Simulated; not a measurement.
# Dielectric response of MgF2 (110) films, part 3 of 5

Aim: the electronic and static ε of rutile MgF2 (110) from films of several thicknesses in a field.

Plane-wave DFT, PBE, built-in PAW (the session's first sound run).

So far, equivalent conductor thickness p/(ε₀AE) (Å): step 5 (response with the atoms held, 12 atoms, units 2) 3.65; step 8 (ions relaxed) 5.82.

**10. Single point, 18 atoms, units 3, field 0.05 V/Å**

Contents of input.yaml:

```yaml
crystal:
  lattice:
    - [3.052, 0.0, 0.0]
    - [0.0, 6.54073773, 0.0]
    - [0.0, 0.0, 27.11778839]
  atoms:
    - { symbol: F, position: [0.0, 0.5, 0.328564004] }
    - { symbol: Mg, position: [0.0, 0.0, 0.3801309829] }
    - { symbol: Mg, position: [0.5, 0.5, 0.3709760829] }
    - { symbol: F, position: [0.5, 0.8119741997, 0.3721630547] }
    - { symbol: F, position: [0.5, 0.1880258003, 0.3721630547] }
    - { symbol: F, position: [0.0, 0.5, 0.4249235794] }
    - { symbol: F, position: [0.0, 0.0, 0.4518553251] }
    - { symbol: Mg, position: [0.0, 0.5, 0.4999999997] }
    - { symbol: Mg, position: [0.5, 0.0, 0.5000000003] }
    - { symbol: F, position: [0.5, 0.3005869364, 0.4999999995] }
    - { symbol: F, position: [0.5, 0.6994130636, 0.4999999995] }
    - { symbol: F, position: [0.0, 0.0, 0.5481446757] }
    - { symbol: F, position: [0.0, 0.5, 0.5750764203] }
    - { symbol: Mg, position: [0.0, 0.0, 0.6198690176] }
    - { symbol: Mg, position: [0.5, 0.5, 0.6290239169] }
    - { symbol: F, position: [0.5, 0.8119741995, 0.6278369456] }
    - { symbol: F, position: [0.5, 0.1880258005, 0.6278369456] }
    - { symbol: F, position: [0.0, 0.5, 0.6714359956] }
kpoints:
  mp_grid: { grid: [8, 4, 1] }
hamiltonian:
  xc: pbe
scf:
  occupations: { method: fixed }
  convergence: { dr2_threshold: 1.0e-10 }
efield:
  axis: 3
  dipole_correction: true
  ramp_position: 0.97
  ramp_width: 0.06
  amplitude: 0.05
output:
  write_potential: true
  write_density: true
  volumetric_format: npy
```

Command:

```sh
dft run input.yaml --threads 8 --pin off --max-ram 12288MiB --backend cpu --events-out ev --progress --plain --runs-dir out
```

Numbers of over 12 decimals in the logs are rounded to 6 here.

Output:

```text
[...]
Crystal: 18 atoms, lattice volume = 541.334 Å³
Basis set: ecut = 420 eV, 10485 PW (Γ)
Bands: 90, of which v1, the nominal top of the filled ones, is band 72 counted from 1 (71 counted from 0)
Symmetry: 4 space group operations
k-points: 15 of 32
[...]
k-point 0: bands = [... 68 lower, -4.6687, -4.5896, -4.5231, -4.2992, 1.4700, 1.9363, 3.0394, 4.0741, ... 14 higher]
  k-point 1: bands = [... 68 lower, -4.6678, -4.5799, -4.5679, -4.3445, 1.7880, 2.1793, 3.2094, 4.2144, ... 14 higher]
  k-point 2: bands = [... 68 lower, -4.6670, -4.6163, -4.5666, -4.3923, 2.2857, 2.5508, 3.2857, 3.6713, ... 14 higher]
  k-point 14: bands = [... 68 lower, -4.6701, -4.5062, -4.4484, -4.2766, 5.2499, 5.4847, 6.5208, 6.7635, ... 14 higher]
[key lines of the parts left out:]
SCF converged after 12 iterations
Free energy (F): -21271.761799 eV
Fermi energy:    -4.258380 eV
Dipole field:    D = 0.009762 V/Å  (p = 0.029205 e·Å, saw-weighted, corrected)
```

Run time: 24 s. Hardware: 8 threads of Arm Neoverse N1, shared host; peak memory 2.2 GiB.

The dipole is 0.0292 e·Å, and the gap on the mesh 5.728 eV.

**11. Atoms held, 18 atoms, units 3, field -0.05 V/Å**

input.yaml: that of step 10 with these lines changed.

```diff
@@ -36,3 +36,3 @@
   ramp_width: 0.06
-  amplitude: 0.05
+  amplitude: -0.05
 output:
```

Output:

```text
[...]
Crystal: 18 atoms, lattice volume = 541.334 Å³
Basis set: ecut = 420 eV, 10485 PW (Γ)
Bands: 90, of which v1, the nominal top of the filled ones, is band 72 counted from 1 (71 counted from 0)
Symmetry: 4 space group operations
k-points: 15 of 32
[...]
k-point 0: bands = [... 68 lower, -4.6687, -4.5896, -4.5231, -4.2992, 1.4700, 1.9363, 3.0394, 4.0741, ... 14 higher]
  k-point 1: bands = [... 68 lower, -4.6678, -4.5799, -4.5679, -4.3445, 1.7880, 2.1793, 3.2094, 4.2144, ... 14 higher]
  k-point 2: bands = [... 68 lower, -4.6670, -4.6163, -4.5666, -4.3923, 2.2857, 2.5508, 3.2857, 3.6713, ... 14 higher]
  k-point 14: bands = [... 68 lower, -4.6701, -4.5062, -4.4484, -4.2766, 5.2499, 5.4847, 6.5208, 6.7635, ... 14 higher]
[key lines of the parts left out:]
SCF converged after 12 iterations
Free energy (F): -21271.761799 eV
Fermi energy:    -4.258380 eV
Dipole field:    D = -0.009762 V/Å  (p = -0.029205 e·Å, saw-weighted, corrected)
```

It took 24 s on 8 threads; peak memory 2.2 GiB.

The dipole is -0.0292 e·Å, and the gap on the mesh 5.728 eV.

**12. Response with the atoms held, 18 atoms, units 3**

This step: plane-wave DFT, PBE, built-in PAW; response to a field along the normal, atoms held.

Local field over the applied field, running mean. From the potentials at -0.05 and 0.05 V/Å; running mean over 3.27 Å, taken twice. Local field over applied field against z:

z (Å), local field over applied field and a bar from the least value:
```
      4.0      0.989 #############################
      4.5      0.999 ##############################
      5.0      0.996 ##############################
      5.5      0.988 #############################
      6.0      0.972 ############################
      6.5      0.946 ###########################
      7.0      0.905 ########################
      7.5      0.852 #####################
      8.0      0.790 ##################
      8.5      0.723 ##############
      9.0      0.658 ##########
      9.5      0.600 ######
     10.0      0.556 ####
     10.5      0.527 ##
     11.0      0.509 #
     11.5      0.500 
     12.0      0.497 
     12.5      0.498 
     13.0      0.499 
     13.5      0.499 
     14.0      0.499 
     14.5      0.498 
     15.0      0.497 
     15.5      0.498 
     16.0      0.506 #
     16.5      0.522 ##
     17.0      0.548 ###
     17.5      0.588 #####
     18.0      0.643 #########
     18.5      0.708 #############
     19.0      0.775 #################
     19.5      0.838 ####################
     20.0      0.894 ########################
     20.5      0.937 ##########################
     21.0      0.967 ############################
     21.5      0.985 #############################
     22.0      0.995 ##############################
     22.5      0.998 ##############################
     23.0      0.998 ##############################
```

The induced dipole is that of a conductor 5.29 Å thick.

**13. Relaxation, 24 atoms, units 4**

This step: plane-wave DFT, PBE, built-in PAW.

System of this step: MgF2 (110), 4 units. The cell holds 24 atoms: 16 F and 8 Mg. Cell: a = 3.052 Å, b = 6.541 Å, c = 30.388 Å, α = 90.0°, β = 90.0°, γ = 90.0°. It derives from MgF2 (rutile MgF2). Vacuum lies along c.

The next thickness, treated alike, so that differences show the interior and the faces cancel.

Contents of input.yaml:

```yaml
crystal:
  lattice:
    - [3.052, 0.0, 0.0]
    - [0.0, 6.54073773, 0.0]
    - [0.0, 0.0, 30.388157253]
  atoms:
    - { symbol: F, position: [0.0, 0.5, 0.296168008] }
    - { symbol: Mg, position: [0.0, 0.0, 0.3385702281] }
    - { symbol: Mg, position: [0.5, 0.5, 0.3385702281] }
    - { symbol: F, position: [0.5, 0.803, 0.3385702281] }
    - { symbol: F, position: [0.5, 0.197, 0.3385702281] }
    - { symbol: F, position: [0.0, 0.5, 0.3809724482] }
    - { symbol: F, position: [0.0, 0.0, 0.4037878559] }
    - { symbol: Mg, position: [0.0, 0.5, 0.446190076] }
    - { symbol: Mg, position: [0.5, 0.0, 0.446190076] }
    - { symbol: F, position: [0.5, 0.303, 0.446190076] }
    - { symbol: F, position: [0.5, 0.697, 0.446190076] }
    - { symbol: F, position: [0.0, 0.0, 0.4885922961] }
    - { symbol: F, position: [0.0, 0.5, 0.5114077039] }
    - { symbol: Mg, position: [0.0, 0.0, 0.553809924] }
    - { symbol: Mg, position: [0.5, 0.5, 0.553809924] }
    - { symbol: F, position: [0.5, 0.803, 0.553809924] }
    - { symbol: F, position: [0.5, 0.197, 0.553809924] }
    - { symbol: F, position: [0.0, 0.5, 0.5962121441] }
    - { symbol: F, position: [0.0, 0.0, 0.6190275518] }
    - { symbol: Mg, position: [0.0, 0.5, 0.6614297719] }
    - { symbol: Mg, position: [0.5, 0.0, 0.6614297719] }
    - { symbol: F, position: [0.5, 0.303, 0.6614297719] }
    - { symbol: F, position: [0.5, 0.697, 0.6614297719] }
    - { symbol: F, position: [0.0, 0.0, 0.703831992] }
kpoints:
  mp_grid: { grid: [8, 4, 1] }
hamiltonian:
  xc: pbe
scf:
  occupations: { method: fixed }
  convergence: { dr2_threshold: 1.0e-09 }
efield:
  axis: 3
  dipole_correction: true
  ramp_position: 0.97
  ramp_width: 0.06
relax:
  f_tol: 0.003
  max_steps: 100
output:
  eigenvalues: true
  write_potential: true
  write_density: true
  volumetric_format: npy
```

Output:

```text
[...]
Crystal: 24 atoms, lattice volume = 606.618 Å³
Basis set: ecut = 420 eV, 11755 PW (Γ), exchange–correlation on 48×90×432 points (8 copies of the dense FFT grid, shifted against one another)
Bands: 120, of which v1, the nominal top of the filled ones, is band 96 counted from 1 (95 counted from 0)
Symmetry: 4 space group operations
k-points: 15 of 32
[...]
- { symbol: F, position: [8.606342262085654e-18, 0.0, 0.624218] }
    - { symbol: Mg, position: [-2.9562147396889103e-18, 0.5, 0.659647] }
    - { symbol: Mg, position: [0.500000, 0.0, 0.672464] }
    - { symbol: F, position: [0.500000, 0.311761, 0.668235] }
    - { symbol: F, position: [0.500000, 0.688239, 0.668235] }
    - { symbol: F, position: [1.0328675238470562e-17, 0.0, 0.710061] }
[key lines of the parts left out:]
SCF converged after 7 iterations
Free energy (F): -28362.925394 eV
Fermi energy:    -3.641638 eV
Dipole field:    D = 0.000000 V/Å  (p = 0.000000 e·Å, saw-weighted, corrected)
Work function:   Φ+ = 8.9742 eV   Φ− = 8.9742 eV
```

Wall time 4.5 min (8 threads); peak memory 3 GiB; 35 min of CPU time.

The steps of the relaxation:

```csv
step,energy less that of the first step (eV),largest force component (eV/Å)
1,0.0000,1.4017
2,-0.3104,1.2392
3,-0.5874,0.2233
4,-0.6063,0.0800
5,-0.6054,0.1096
6,-0.6086,0.0173
7,-0.6087,0.0060
8,-0.6087,0.0007
```

Relaxation step 5 was tried and not accepted.

Forces are held to the 4 operations that the run works with; a distortion that breaks them can't arise in this run.

The atoms that moved most (Å):

```csv
atom,dx,dy,dz,length
Mg21,0.000,0.000,0.335,0.335
Mg3,0.000,0.000,-0.335,0.335
F4,0.000,0.057,-0.207,0.215
F5,0.000,-0.057,-0.207,0.215
F23,0.000,-0.057,0.207,0.215
F22,0.000,0.057,0.207,0.215
F24,0.000,0.000,0.189,0.189
F1,0.000,0.000,-0.189,0.189
```

The relaxation took 8 steps and lowered the energy by 0.61 eV; the largest force on the free atoms ends at 7.2e-4 eV/Å.

The gap is 5.96 eV, with the valence edge 8.97 eV and the conduction edge 3.01 eV under the upper vacuum level.

**14. Single point, 24 atoms, units 4, field 0.05 V/Å**

Contents of input.yaml:

```yaml
crystal:
  lattice:
    - [3.052, 0.0, 0.0]
    - [0.0, 6.54073773, 0.0]
    - [0.0, 0.0, 30.388157253]
  atoms:
    - { symbol: F, position: [0.0, 0.5, 0.2899389373] }
    - { symbol: Mg, position: [0.0, 0.0, 0.3403530796] }
    - { symbol: Mg, position: [0.5, 0.5, 0.327535929] }
    - { symbol: F, position: [0.5, 0.8117612153, 0.3317650003] }
    - { symbol: F, position: [0.5, 0.1882387847, 0.3317650003] }
    - { symbol: F, position: [0.0, 0.5, 0.3757820893] }
    - { symbol: F, position: [0.0, 0.0, 0.4043520444] }
    - { symbol: Mg, position: [0.0, 0.5, 0.4412131472] }
    - { symbol: Mg, position: [0.5, 0.0, 0.4486903944] }
    - { symbol: F, position: [0.5, 0.3019562195, 0.4442070582] }
    - { symbol: F, position: [0.5, 0.6980437805, 0.4442070582] }
    - { symbol: F, position: [0.0, 0.0, 0.4909556921] }
    - { symbol: F, position: [0.0, 0.5, 0.5090443064] }
    - { symbol: Mg, position: [0.0, 0.0, 0.5587868542] }
    - { symbol: Mg, position: [0.5, 0.5, 0.5513096066] }
    - { symbol: F, position: [0.5, 0.80195622, 0.5557929406] }
    - { symbol: F, position: [0.5, 0.19804378, 0.5557929406] }
    - { symbol: F, position: [0.0, 0.5, 0.595647955] }
    - { symbol: F, position: [0.0, 0.0, 0.6242179095] }
    - { symbol: Mg, position: [0.0, 0.5, 0.6596469225] }
    - { symbol: Mg, position: [0.5, 0.0, 0.6724640727] }
    - { symbol: F, position: [0.5, 0.3117612119, 0.6682349992] }
    - { symbol: F, position: [0.5, 0.6882387881, 0.6682349992] }
    - { symbol: F, position: [0.0, 0.0, 0.7100610632] }
kpoints:
  mp_grid: { grid: [8, 4, 1] }
hamiltonian:
  xc: pbe
scf:
  occupations: { method: fixed }
  convergence: { dr2_threshold: 1.0e-10 }
efield:
  axis: 3
  dipole_correction: true
  ramp_position: 0.97
  ramp_width: 0.06
  amplitude: 0.05
output:
  write_potential: true
  write_density: true
  volumetric_format: npy
```

Output:

```text
[...]
Crystal: 24 atoms, lattice volume = 606.618 Å³
Basis set: ecut = 420 eV, 11755 PW (Γ)
Bands: 120, of which v1, the nominal top of the filled ones, is band 96 counted from 1 (95 counted from 0)
Symmetry: 4 space group operations
k-points: 15 of 32
[...]
k-point 0: bands = [... 92 lower, -3.8995, -3.8487, -3.8182, -3.5378, 2.2789, 2.6278, 3.3982, 4.3395, ... 20 higher]
  k-point 1: bands = [... 92 lower, -3.8987, -3.8888, -3.8068, -3.5776, 2.6086, 2.9195, 3.6263, 4.5048, ... 20 higher]
  k-point 2: bands = [... 92 lower, -3.9306, -3.8979, -3.7937, -3.6194, 3.1434, 3.4145, 4.0179, 4.0771, ... 20 higher]
  k-point 14: bands = [... 92 lower, -3.9771, -3.8162, -3.6671, -3.4994, 6.1381, 6.4510, 7.3251, 7.5626, ... 20 higher]
[key lines of the parts left out:]
SCF converged after 12 iterations
Free energy (F): -28362.926311 eV
Fermi energy:    -3.483262 eV
Dipole field:    D = 0.011490 V/Å  (p = 0.038519 e·Å, saw-weighted, corrected)
```

Elapsed: 42 s, on 8 threads; peak memory 3.1 GiB.

The dipole is 0.0385 e·Å, and the gap on the mesh 5.762 eV.

**15. Atoms held, 24 atoms, units 4, field -0.05 V/Å**

input.yaml: that of step 14 with these lines changed.

```diff
@@ -42,3 +42,3 @@
   ramp_width: 0.06
-  amplitude: 0.05
+  amplitude: -0.05
 output:
```

Output:

```text
[...]
Crystal: 24 atoms, lattice volume = 606.618 Å³
Basis set: ecut = 420 eV, 11755 PW (Γ)
Bands: 120, of which v1, the nominal top of the filled ones, is band 96 counted from 1 (95 counted from 0)
Symmetry: 4 space group operations
k-points: 15 of 32
[...]
k-point 0: bands = [... 92 lower, -3.8995, -3.8488, -3.8181, -3.5378, 2.2788, 2.6279, 3.3982, 4.3396, ... 20 higher]
  k-point 1: bands = [... 92 lower, -3.8986, -3.8888, -3.8067, -3.5775, 2.6084, 2.9197, 3.6263, 4.5048, ... 20 higher]
  k-point 2: bands = [... 92 lower, -3.9306, -3.8978, -3.7936, -3.6193, 3.1430, 3.4149, 4.0179, 4.0771, ... 20 higher]
  k-point 14: bands = [... 92 lower, -3.9772, -3.8163, -3.6671, -3.4993, 6.1373, 6.4518, 7.3250, 7.5627, ... 20 higher]
[key lines of the parts left out:]
SCF converged after 12 iterations
Free energy (F): -28362.926311 eV
Fermi energy:    -3.483212 eV
Dipole field:    D = -0.011492 V/Å  (p = -0.038526 e·Å, saw-weighted, corrected)
```

Wall time 42 s (8 threads); peak memory 3.1 GiB.

The dipole is -0.0385 e·Å, and the gap on the mesh 5.762 eV.

**16. Response with the atoms held, 24 atoms, units 4**

This step: plane-wave DFT, PBE, built-in PAW; response to a field along the normal, atoms held.

Local field over the applied field, running mean. From the potentials at -0.05 and 0.05 V/Å; running mean over 3.27 Å, taken twice. The local field over applied field by z:

```csv
z (Å),local field over applied field
4.0,0.972
4.5,0.999
5.0,0.995
5.5,0.986
6.0,0.969
6.5,0.941
7.0,0.900
7.5,0.846
8.0,0.784
8.5,0.717
9.0,0.653
9.5,0.598
10.0,0.555
10.5,0.526
11.0,0.509
11.5,0.500
12.0,0.497
12.5,0.497
13.0,0.498
13.5,0.498
14.0,0.498
14.5,0.498
15.0,0.497
15.5,0.497
16.0,0.498
16.5,0.498
17.0,0.498
17.5,0.497
18.0,0.497
18.5,0.498
19.0,0.501
19.5,0.512
20.0,0.531
20.5,0.563
21.0,0.609
21.5,0.667
22.0,0.732
22.5,0.798
23.0,0.859
23.5,0.910
24.0,0.948
24.5,0.974
25.0,0.989
25.5,0.996
26.0,0.999
```

The induced dipole is that of a conductor 6.98 Å thick.

**17. Field on, atoms free, 24 atoms, units 4, field 0.05 V/Å**

This step: plane-wave DFT, PBE, built-in PAW.

The same pair of relaxations in the field for this thickness.

input.yaml: that of step 15 with these lines changed.

```diff
@@ -42,3 +42,6 @@
   ramp_width: 0.06
-  amplitude: -0.05
+  amplitude: 0.05
+relax:
+  f_tol: 0.0006
+  max_steps: 70
 output:
```

Output:

```text
[...]
Crystal: 24 atoms, lattice volume = 606.618 Å³
Basis set: ecut = 420 eV, 11755 PW (Γ), exchange–correlation on 48×90×432 points (8 copies of the dense FFT grid, shifted against one another)
Bands: 120, of which v1, the nominal top of the filled ones, is band 96 counted from 1 (95 counted from 0)
Symmetry: 4 space group operations
k-points: 15 of 32
[...]
- { symbol: Mg, position: [1.106472179191993e-19, 0, 0.558854] }
    - { symbol: Mg, position: [0.500000, 0.5, 0.551397] }
[...]
- { symbol: F, position: [0, 0, 0.624192] }
    - { symbol: Mg, position: [1.5353252460873332e-19, 0.5, 0.659740] }
    - { symbol: Mg, position: [0.500000, 0, 0.672524] }
    - { symbol: F, position: [0.500000, 0.311731, 0.668185] }
    - { symbol: F, position: [0.500000, 0.688269, 0.668185] }
    - { symbol: F, position: [0, 0, 0.710031] }
[key lines of the parts left out:]
SCF converged after 5 iterations
Free energy (F): -28362.926974 eV
Fermi energy:    -3.591122 eV
Dipole field:    D = 0.018858 V/Å  (p = 0.063218 e·Å, saw-weighted, corrected)
```

Wall time 1.8 min (8 threads); peak memory 3 GiB; 14 min of CPU time.

Hardly anything moved in the relaxation; the energy changed by under 0.2 meV an atom.

The relaxation took 5 steps and lowered the energy by 6.2e-4 eV; the largest force on the free atoms ends at 2.6e-4 eV/Å.

The dipole is 0.0632 e·Å, and the gap on the mesh 5.904 eV.

**18. Relaxing in the field, 24 atoms, units 4, field -0.05 V/Å**

The opposite sign, again from the field-free geometry; the difference of the two cancels what relaxes without a field.

input.yaml: that of step 17 with these lines changed.

```diff
@@ -42,3 +42,3 @@
   ramp_width: 0.06
-  amplitude: 0.05
+  amplitude: -0.05
 relax:
```

Output:

```text
[...]
Crystal: 24 atoms, lattice volume = 606.618 Å³
Basis set: ecut = 420 eV, 11755 PW (Γ), exchange–correlation on 48×90×432 points (8 copies of the dense FFT grid, shifted against one another)
Bands: 120, of which v1, the nominal top of the filled ones, is band 96 counted from 1 (95 counted from 0)
Symmetry: 4 space group operations
k-points: 15 of 32
[...]
- { symbol: Mg, position: [-1.0095204156691563e-19, 0.0, 0.558726] }
    - { symbol: Mg, position: [0.500000, 0.5, 0.551232] }
[...]
- { symbol: F, position: [0, 0.0, 0.624251] }
    - { symbol: Mg, position: [-1.4255196966128957e-19, 0.5, 0.659561] }
    - { symbol: Mg, position: [0.500000, 0.0, 0.672410] }
    - { symbol: F, position: [0.500000, 0.311795, 0.668295] }
    - { symbol: F, position: [0.500000, 0.688205, 0.668295] }
    - { symbol: F, position: [0, 0.0, 0.710098] }
[key lines of the parts left out:]
SCF converged after 5 iterations
Free energy (F): -28362.926974 eV
Fermi energy:    -3.591123 eV
Dipole field:    D = -0.018858 V/Å  (p = -0.063218 e·Å, saw-weighted, corrected)
```

It took 1.8 min on 8 threads; peak memory 3 GiB.

No atom moved by 0.005 Å in the relaxation.

The relaxation took 5 steps and lowered the energy by 6.2e-4 eV; the largest force on the free atoms ends at 2.6e-4 eV/Å.

The dipole is -0.0632 e·Å, and the gap on the mesh 5.904 eV.

**19. Response with the atoms relaxed, 24 atoms, units 4**

This step: plane-wave DFT, PBE, built-in PAW; response to a field along the normal, atoms relaxed.

Local field over the applied field, running mean. From the potentials at -0.05 and 0.05 V/Å; running mean over 3.27 Å, taken twice. Local field over applied field against z:

z (Å), local field over applied field and a bar from the least value:
```
        4      0.977 #############################
        5      0.993 ##############################
        6      0.966 #############################
        7      0.879 ##########################
        8      0.662 ##################
        9      0.441 ##########
       10      0.240 ###
       11      0.176 #
       12      0.159 
       13      0.170 
       14      0.167 
       15      0.168 
       16      0.165 
       17      0.170 
       18      0.158 
       19      0.176 #
       20      0.193 #
       21      0.350 #######
       22      0.575 ###############
       23      0.809 #######################
       24      0.943 ############################
       25      0.983 #############################
       26      0.999 ##############################
```

The induced dipole is that of a conductor 11.46 Å thick.

[end of part 3 of 5]

[Logs are printed without paths, hosts, clocks, repeated set-up lines and the standing remarks that a program may print on its own settings, such as how far it seeks lower states.]

[Hosts, paths, dates, database ids (printed as entryN), source tags and the programs' standing remarks are cut or masked in the printed files.]

[Maps of the electrostatic potential energy from the program leave out the sawtooth potential of an applied field or a dipole correction, so their vacuum need not be flat; planar profiles and work functions include it.]
